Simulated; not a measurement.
# Simulated STM of Ir(310), part 3 of 4

Wanted: filled- and empty-state images of Ir(310).

Plane-wave DFT, PBE, built-in PAW (the session's first sound run).

So far, work function, upper face (eV): step 2 (relaxing the slab) 5.14.

### Step 3. Band densities for the images (continued)

Level of this step: plane-wave DFT, PBE, built-in PAW; Tersoff-Hamann images.

Band density in the cb plane at fractional x = 0.500, with atoms of Ir within 0.2 Å of it.

Ten steps, logarithmic in the rise over the least value, from '0' (0.00 × 1e-1 Å⁻³) to '9' (8.97 × 1e-1 Å⁻³), each cell a mean:
```
01246898986335644211247877523666664210000000
00246899997312333443247778742344443110000000
00135788996201235675445777741122321100000000
00124677764111357786534676531122211000000000
00012455433332367777533443344322210000000000
00011233346764357877521123467643210000000000
00001124567886336765310135678764310000000000
00000134788887423443332137888875310000000000
00000134688886411223565336888775311000000000
00000123568764210146787435787554321000000000
00000122345543321257777533455334321100000000
00001112222334553357777632223455542100000000
00011222211356775346876531026788754210000000
00012333221478776434654321147998875310000000
00123455542367787522233343247999985310000000
00135778874247776410134576425888975310000000
```
Columns run along c (16.0 Å, from fractional 0.23 to 0.86 of the cell), rows up along b (6.1 Å). Atoms in or near the plane, at fractional coordinates: Ir at (0.33, 0.90), Ir at (0.38, 0.50), Ir at (0.43, 0.10), Ir at (0.48, 0.70), Ir at (0.52, 0.30), Ir at (0.57, 0.89), Ir at (0.62, 0.50), Ir at (0.66, 0.09).

By hand: a state at energy E under a flat barrier decays with κ = 0.512 √(barrier in eV) Å⁻¹. For the window at +0.05 V the mean barrier is 5.16 − (+0.03) = 5.13 eV, so κ = 1.16 Å⁻¹ for states at the zone centre; the fit gives 1.24 Å⁻¹. It is larger, as for states with momentum along the surface, which decay faster.

Over the biases and setpoints the corrugation runs from 0.50 to 1.4 Å.

### Step 4. Another functional: hamiltonian.xc = "r2scan"

This step: plane-wave DFT, r2SCAN, built-in PAW; Tersoff-Hamann images, but for the change named below.

The geometry is kept and the functional is r2SCAN; other changes against the main runs: but for the change named below files and cutoff 420 → 500.

File input.yaml:

```yaml
crystal:
  lattice:
    - [3.84, 0.0, 0.0]
    - [0.0, 6.07157311, 0.0]
    - [0.0, 0.0, 25.5002023505]
  atoms:
    - { symbol: Ir, position: [0.5, 0.9, 0.3333306882] }
    - { symbol: Ir, position: [0.0, 0.2, 0.3571405899] }
    - { symbol: Ir, position: [0.5, 0.5, 0.3809504916] }
    - { symbol: Ir, position: [0.0, 0.8, 0.4047603933] }
    - { symbol: Ir, position: [0.5, 0.1, 0.428570295] }
    - { symbol: Ir, position: [0.0, 0.402203779, 0.4509075616] }
    - { symbol: Ir, position: [0.5, 0.6972750135, 0.4765140169] }
    - { symbol: Ir, position: [0.0, -0.0021332506, 0.5004430112] }
    - { symbol: Ir, position: [0.5, 0.2969399045, 0.5237358535] }
    - { symbol: Ir, position: [0.0, 0.5909394169, 0.5488324566] }
    - { symbol: Ir, position: [0.5, 0.891631393, 0.57190136] }
    - { symbol: Ir, position: [0.0, 0.1986791596, 0.5982183391] }
    - { symbol: Ir, position: [0.5, 0.497148916, 0.6201913646] }
    - { symbol: Ir, position: [0.0, 0.8005872514, 0.6409416172] }
    - { symbol: Ir, position: [0.5, 0.0940033275, 0.662558411] }
kpoints:
  mp_grid: { grid: [16, 10, 1] }
hamiltonian:
  xc: r2scan
scf:
  occupations: { method: fermi_dirac, width: 0.05 }
  convergence: { dr2_threshold: 1.0e-09 }
  n_extra_bands: 30
efield:
  axis: 3
  dipole_correction: true
  ramp_position: 0.97
  ramp_width: 0.06
output:
  band_densities: [{ e_range: [-0.4, 0] }, { e_range: [0, 0.4] }]
  write_potential: true
  write_density: true
  volumetric_format: npy
```

Launch:

```bash
dft run input.yaml --threads 4 --pin off --max-ram 12288MiB --backend cpu --events-out ev --progress --plain --runs-dir out
```

Numbers of over 12 decimals in the logs are rounded to 6 here.

What it wrote:

```text
[...]
Crystal: 15 atoms, lattice volume = 594.533 Å³
Basis set: ecut = 500 eV, 14981 PW (Γ), exchange–correlation on 120×180×768 points (64 copies of the dense FFT grid, shifted against one another)
Bands: 158, of which v1, the nominal top of the filled ones, is band 128 counted from 1 (127 counted from 0)
Symmetry: 2 space group operations
[...]
k-points: 54 of 160 (time reversal used)
[...]
SCF iter   1: F=—  HF=-179220.610550 eV  |F-HF|=—  |Δ(HF+E_count)|=         —  Δρ=1.05e-2  dr2=3.06e0  dr2_τ=5.03e-1  ethr=1.77e-3  p=-0.008 e·Å  D=-2.54e-3 V/Å  ΔV_dip=0.06 eV  dr2_dipole=1.62e-1  V_vac-E_F(+/−)=5.16/5.09 eV  ⟨swp⟩=7.5  Hψ=34317  notcnv=0  defer=453
[...]
SCF iter  17: F=-179220.941696 eV  HF=-179220.941696 eV  |F-HF|=3.20e-10  |Δ(HF+E_count)|=  2.91e-11  Δρ=7.09e-8  dr2=1.55e-10  dr2_τ=4.93e-12  ethr=1.00e-12  p=-0.008 e·Å  D=-2.58e-3 V/Å  ΔV_dip=0.07 eV  dr2_dipole=2.48e-12  V_vac-E_F(+/−)=5.20/5.14 eV  ⟨swp⟩=6.4  Hψ=14705  notcnv=0
SCF 1 converged in 17 iterations: F = -179220.941696 eV  dr2 = 1.55e-10
[...]
SCF converged after 17 iterations
an eigenvalue changed by more than its tolerance at an iteration that met the thresholds in force, so the SCF went on 2 times, its first undamped step at iteration 13: the last check found none over its tolerance
Free energy (F): -179220.941696 eV
[...]
Internal energy: -179220.805275 eV  (E = F + TS)
E sigma→0 (E₀):  -179220.873486 eV
Entropy (-TS):   -0.136421 eV (-9.095 meV/atom)
Fermi energy:    5.737814 eV
Dipole field:    D = -0.002580 V/Å  (p = -0.008477 e·Å, saw-weighted, corrected)
Work function:   Φ+ = 5.2016 eV   Φ− = 5.1358 eV
[...]
--- Band table (eV; the first three rows and the last of 54) ---
  k-point 0: bands = [... 124 lower, 5.4725, 5.5131, 5.6379, 5.8299, 5.9305, 6.0120, 6.1087, 6.1275, ... 26 higher]
  k-point 1: bands = [... 124 lower, 5.5446, 5.5975, 5.7537, 5.8538, 5.9146, 5.9476, 6.0854, 6.2784, ... 26 higher]
  k-point 2: bands = [... 124 lower, 5.5594, 5.7214, 5.7509, 5.8007, 6.0068, 6.0927, 6.1242, 6.1317, ... 26 higher]
  k-point 53: bands = [... 124 lower, 5.3474, 5.5238, 5.5409, 5.6116, 5.7672, 6.0687, 6.1924, 6.3850, ... 26 higher]
--- Band densities, each state counted as filled ---
  window                                       electrons  max residual (eV)  cut levels
  e_range: [-0.4, 0]                            7.075000             3.6e-6           0
  e_range: [0, 0.4]                             6.812500             1.2e-5           0
```

Elapsed: 13 min, on 4 threads of Arm Neoverse V1, shared host; peak memory 7.8 GiB.

Numbers from this step:

| Item | Value |
| --- | --- |
| energy at zero smearing | -179220.8735 eV |
| work function, upper face | 5.202 eV |
| work function, lower face | 5.136 eV |
| dipole along the normal | -0.008477 e·Å |
| decay constant at -0.4 V | 1.291 Å⁻¹ |
| decay constant at +0.4 V | 1.244 Å⁻¹ |
| step between the vacuum levels | 0.06580 eV |

Tip height over the top atom over a1 and a2. Constant current at the density 3.031e-04 e/Å^3, sample bias -0.4 V.

Ten even steps from '0' (1.66 Å) to '9' (2.89 Å):
```
777788888999999999999988888777
777777888888899999888888877777
777777777788888888888777777777
666666677777777777777777666666
666666666666666666666666666666
555555555554444444445555555555
555554444433333333333444445555
444444333322222122222333344444
333333322221111111112222333333
222222222111111111111122222222
111111111111111111111111111111
000001111122222222222111110000
000001112222333333322221110000
000111223334444444443332211100
111223344455555555555444332211
333344555666666666666655544333
444555666777777777777766655544
555666777788888888888777766655
666677788889999999998888777666
777778888999999999999988887777
777788889999999999999998888777
777888889999999999999998888877
777788889999999999999998888777
```
Columns: a1 from 0 to 0.967; rows upwards: a2 from 0 to 0.978.

Tip height over the top atom over a1 and a2. Constant current at the density 2.612e-04 e/Å^3, sample bias +0.4 V.

Ten even steps from '_' (1.75 Å) to '@' (2.87 Å):
```
##########%%%%%%%%%%@@@@@@@@@@@@@@@@@@@@@@%%%%%%%%%%########
##############%%%%%%%%%%%%%%%%%%%%%%%%%%%%%%%%%%############
****######################################################**
************************************************************
****************++++++++++++++++++++++++++++++**************
++++++++++++++++++==========================++++++++++++++++
++++++++++========--------::::::::::--------========++++++++
============------::::::..............::::::------==========
------------::::::......______________......::::::----------
::::::::::::........______________________........::::::::::
..............__________________________________............
____________________________________________________________
__________............::::::::::::::::::............________
..........::::::------------======------------::::::........
::::::------========++++++++++++++++++++++========------::::
========++++++++************######************++++++++======
++++++++******############%%%%%%%%%%############******++++++
********########%%%%%%%%%%%%%%%%%%%%%%%%%%%%%%########******
##########%%%%%%%%%%@@@@@@@@@@@@@@@@@@@@@@%%%%%%%%%%########
########%%%%%%%%@@@@@@@@@@@@@@@@@@@@@@@@@@@@@@%%%%%%%%######
######%%%%%%%%@@@@@@@@@@@@@@@@@@@@@@@@@@@@@@@@@@%%%%%%%%####
######%%%%%%%%%%@@@@@@@@@@@@@@@@@@@@@@@@@@@@@@%%%%%%%%%%####
########%%%%%%%%%%@@@@@@@@@@@@@@@@@@@@@@@@@@%%%%%%%%%%######
```
Columns: a1 from 0 to 0.967; rows upwards: a2 from 0 to 0.978.

The work function comes to 5.20 eV, +0.04 eV from the first level.

### Step 5. Another functional: hamiltonian.xc = "lda"

This step: plane-wave DFT, LDA, built-in PAW; Tersoff-Hamann images, but for the change named below.

The geometry is kept and the functional is LDA; other changes against the main runs: but for the change named below files.

Changes to input.yaml since step 4:

```diff
@@ -24,3 +24,3 @@
 hamiltonian:
-  xc: r2scan
+  xc: lda
 scf:
```

What it wrote:

```text
[...]
Crystal: 15 atoms, lattice volume = 594.533 Å³
Basis set: ecut = 420 eV, 11601 PW (Γ)
Bands: 158, of which v1, the nominal top of the filled ones, is band 128 counted from 1 (127 counted from 0)
Symmetry: 2 space group operations
[...]
k-points: 54 of 160 (time reversal used)
[...]
SCF iter   1: F=—  HF=-174939.625660 eV  |F-HF|=—  |Δ(HF+E_count)|=         —  Δρ=8.75e-3  dr2=3.04e0  ethr=1.77e-3  p=-0.008 e·Å  D=-2.53e-3 V/Å  ΔV_dip=0.06 eV  dr2_dipole=1.57e-1  V_vac-E_F(+/−)=5.18/5.11 eV  ⟨swp⟩=7.4  Hψ=34344  notcnv=0  defer=435
[...]
SCF iter  11: F=-174939.532912 eV  HF=-174939.532912 eV  |F-HF|=4.66e-10  |Δ(HF+E_count)|=   2.97e-9  Δρ=1.97e-7  dr2=4.44e-10  ethr=1.00e-12  p=-0.007 e·Å  D=-2.13e-3 V/Å  ΔV_dip=0.05 eV  dr2_dipole=9.15e-13  V_vac-E_F(+/−)=5.51/5.45 eV  ⟨swp⟩=16.6  Hψ=31494  notcnv=0
SCF 1 converged in 11 iterations: F = -174939.532912 eV  dr2 = 4.44e-10
[...]
SCF converged after 11 iterations
Free energy (F): -174939.532912 eV
[...]
Internal energy: -174939.389016 eV  (E = F + TS)
E sigma→0 (E₀):  -174939.460964 eV
Entropy (-TS):   -0.143896 eV (-9.593 meV/atom)
Fermi energy:    5.504394 eV
Dipole field:    D = -0.002128 V/Å  (p = -0.006991 e·Å, saw-weighted, corrected)
Work function:   Φ+ = 5.5082 eV   Φ− = 5.4539 eV
[...]
--- Band table (eV; the first three rows and the last of 54) ---
  k-point 0: bands = [... 124 lower, 5.2641, 5.2906, 5.4471, 5.6205, 5.6575, 5.7305, 5.8831, 5.9047, ... 26 higher]
  k-point 1: bands = [... 124 lower, 5.3571, 5.3937, 5.4899, 5.6399, 5.7036, 5.7297, 5.8057, 5.9854, ... 26 higher]
  k-point 2: bands = [... 124 lower, 5.3643, 5.4802, 5.5108, 5.6008, 5.7274, 5.8380, 5.8505, 5.9236, ... 26 higher]
  k-point 53: bands = [... 124 lower, 5.1253, 5.2990, 5.3105, 5.3712, 5.5181, 5.7855, 5.9200, 6.1189, ... 26 higher]
--- Band densities, each state counted as filled ---
  window                                       electrons  max residual (eV)  cut levels
  e_range: [-0.4, 0]                            7.350000             4.3e-6           0
  e_range: [0, 0.4]                             7.262500             3.3e-5           0
```

The job ended after 5.6 min (4 threads; peak memory 5.5 GiB; 22 min of CPU time).

Numbers from this step:

- energy at zero smearing: -174939.4610 eV
- work function, upper face: 5.508 eV
- work function, lower face: 5.454 eV
- dipole along the normal: -0.006991 e·Å
- decay constant at -0.4 V: 1.301 Å⁻¹
- decay constant at +0.4 V: 1.264 Å⁻¹
- step between the vacuum levels: 0.05426 eV

Tip height over the top atom over a1 and a2. Constant current at the density 3.463e-04 e/Å^3, sample bias -0.4 V.

Ten even steps from '0' (1.60 Å) to '9' (2.91 Å):
```
777788889999999999998888777
777778888889999998888887777
777777777888888888877777777
666666677777777777777666666
666666666666666666666666666
555555555544444444555555555
555544444333333333344444555
444443333222222222233334444
333333222211111111222233333
222222221111111111112222222
111111111111111111111111111
000011111222222222211111000
000001122233333333222110000
000112233344444444333221100
112233444555555555544433221
333344556666666666665544333
444556667777777777776665544
555666777888888888877766655
666777888899999999888877766
777778889999999999998887777
777788899999999999999888777
777888899999999999999888877
777788889999999999998888777
```
Columns: a1 from 0 to 0.963; rows upwards: a2 from 0 to 0.978.

Tip height over the top atom over a1 and a2. Constant current at the density 2.965e-04 e/Å^3, sample bias +0.4 V.

Ten even steps from '_' (1.77 Å) to '@' (2.88 Å):
```
**##########%%%%%%%%%%@@@@@@@@@@@@%%%%%%%%%%##########
******##########%%%%%%%%%%%%%%%%%%%%%%%%##########****
**************############################************
******************************************************
++++++++++++++++++++++++++++++++++++++++++++++++++++++
++++++++++++==========------------==========++++++++++
++++==========------::::::::::::::::------==========++
========--------::::................::::--------======
----------::::::....________________....::::::--------
::::::::::........____________________........::::::::
............________________________________..........
____________________................__________________
__________........::::::::::::::::::::........________
........::::::--------============--------::::::......
::::::------====++++++++++++++++++++++++====------::::
--======++++++********############********++++++======
++++++++******########%%%%%%%%%%%%########******++++++
********######%%%%%%%%%%@@@@@@@@%%%%%%%%%%######******
****######%%%%%%%%@@@@@@@@@@@@@@@@@@@@%%%%%%%%######**
########%%%%%%%%@@@@@@@@@@@@@@@@@@@@@@@@%%%%%%%%######
########%%%%%%@@@@@@@@@@@@@@@@@@@@@@@@@@@@%%%%%%######
########%%%%%%%%@@@@@@@@@@@@@@@@@@@@@@@@%%%%%%%%######
##########%%%%%%%%@@@@@@@@@@@@@@@@@@@@%%%%%%%%########
```
Columns: a1 from 0 to 0.963; rows upwards: a2 from 0 to 0.978.

The work function comes to 5.51 eV, +0.35 eV from the first level.

### Step 6. Varying the input

This step: plane-wave DFT, PBE, built-in PAW; Tersoff-Hamann images.

A run with a changed input: it repeats the earlier run that gave the images with kpoints.mp_grid.grid from [16, 10, 1] to [4, 3, 1]; its output block differs too.

Changes to input.yaml since step 5:

```diff
@@ -22,5 +22,5 @@
 kpoints:
-  mp_grid: { grid: [16, 10, 1] }
+  mp_grid: { grid: [4, 3, 1] }
 hamiltonian:
-  xc: lda
+  xc: pbe
 scf:
```

What it wrote:

```text
[...]
Crystal: 15 atoms, lattice volume = 594.533 Å³
Basis set: ecut = 420 eV, 11601 PW (Γ)
Bands: 158, of which v1, the nominal top of the filled ones, is band 128 counted from 1 (127 counted from 0)
Symmetry: 2 space group operations
[...]
k-points: 6 of 12 (time reversal used)
[...]
SCF iter   1: F=—  HF=-179020.777695 eV  |F-HF|=—  |Δ(HF+E_count)|=         —  Δρ=9.51e-3  dr2=3.92e0  ethr=1.77e-3  p=-0.008 e·Å  D=-2.53e-3 V/Å  ΔV_dip=0.06 eV  dr2_dipole=1.23e-1  V_vac-E_F(+/−)=4.81/4.75 eV  ⟨swp⟩=7.3  Hψ=3825  notcnv=0  defer=53
[...]
SCF iter  11: F=-179020.680917 eV  HF=-179020.680917 eV  |F-HF|=1.98e-9  |Δ(HF+E_count)|=   8.67e-9  Δρ=3.12e-7  dr2=8.42e-10  ethr=1.00e-12  p=-0.009 e·Å  D=-2.72e-3 V/Å  ΔV_dip=0.07 eV  dr2_dipole=1.58e-11  V_vac-E_F(+/−)=5.15/5.08 eV  ⟨swp⟩=14.8  Hψ=4562  notcnv=0
SCF 1 converged in 11 iterations: F = -179020.680917 eV  dr2 = 8.42e-10
[...]
SCF converged after 11 iterations
Free energy (F): -179020.680917 eV
[...]
Internal energy: -179020.537145 eV  (E = F + TS)
E sigma→0 (E₀):  -179020.609031 eV
Entropy (-TS):   -0.143772 eV (-9.585 meV/atom)
Fermi energy:    5.876616 eV
Dipole field:    D = -0.002716 V/Å  (p = -0.008923 e·Å, saw-weighted, corrected)
Work function:   Φ+ = 5.1505 eV   Φ− = 5.0813 eV
[...]
--- Band table (eV; the first three rows and the last of 6) ---
  k-point 0: bands = [... 124 lower, 5.6176, 5.6508, 5.7919, 5.9667, 6.0113, 6.0863, 6.2314, 6.2512, ... 26 higher]
  k-point 1: bands = [... 124 lower, 5.7771, 5.8409, 5.8996, 5.9732, 6.0570, 6.0757, 6.2162, 6.4090, ... 26 higher]
  k-point 2: bands = [... 124 lower, 5.5956, 5.6358, 5.8201, 5.9306, 6.2021, 6.2284, 6.4224, 6.4825, ... 26 higher]
  k-point 5: bands = [... 124 lower, 5.3217, 5.3759, 5.5164, 5.9257, 5.9518, 6.1657, 6.1903, 6.2547, ... 26 higher]
--- Band densities, each state counted as filled ---
  window                                       electrons  max residual (eV)  cut levels
  e_range: [-0.4, 0]                            6.666667             2.4e-6           0
  e_range: [0, 0.4]                             8.500000             9.2e-6           0
```

The job ended after 33 s (4 threads; peak memory 2.1 GiB; 2.2 min of CPU time).

```
                                      quantity   this run  earlier run  difference
                work function, upper face (eV)      5.151        5.158     -0.0070
                work function, lower face (eV)      5.081        5.103      -0.022
                 dipole along the normal (e·Å)  -0.008923    -0.006974     -0.0019
                decay constant at -0.4 V (Å⁻¹)      1.252        1.254     -0.0015
corrugation at -0.4 V, setpoint from 2.5 Å (Å)      1.442        1.366       0.075
                decay constant at +0.4 V (Å⁻¹)      1.217        1.214      0.0037
corrugation at +0.4 V, setpoint from 2.5 Å (Å)     0.9019        1.147       -0.25
```

What moves beyond 0.01 in its unit (for the dipole 0.5 % and 5e-5 e·Å, for corrugations under 0.1 Å a tenth of their size): dipole along the normal (-0.00195 e·Å), corrugation at +0.4 V, setpoint from 2.5 Å (-0.245 Å), corrugation at -0.4 V, setpoint from 2.5 Å (+0.0755 Å) and work function, lower face (-0.0222 eV).

The change shows in the results, which are not taken further.

[end of part 3 of 4]

[Logs are printed without paths, hosts, clocks, repeated set-up lines and the standing remarks that a program may print on its own settings, such as how far it seeks lower states.]

[Hosts, paths, dates, database ids (printed as entryN), source tags and the programs' standing remarks are cut or masked in the printed files.]
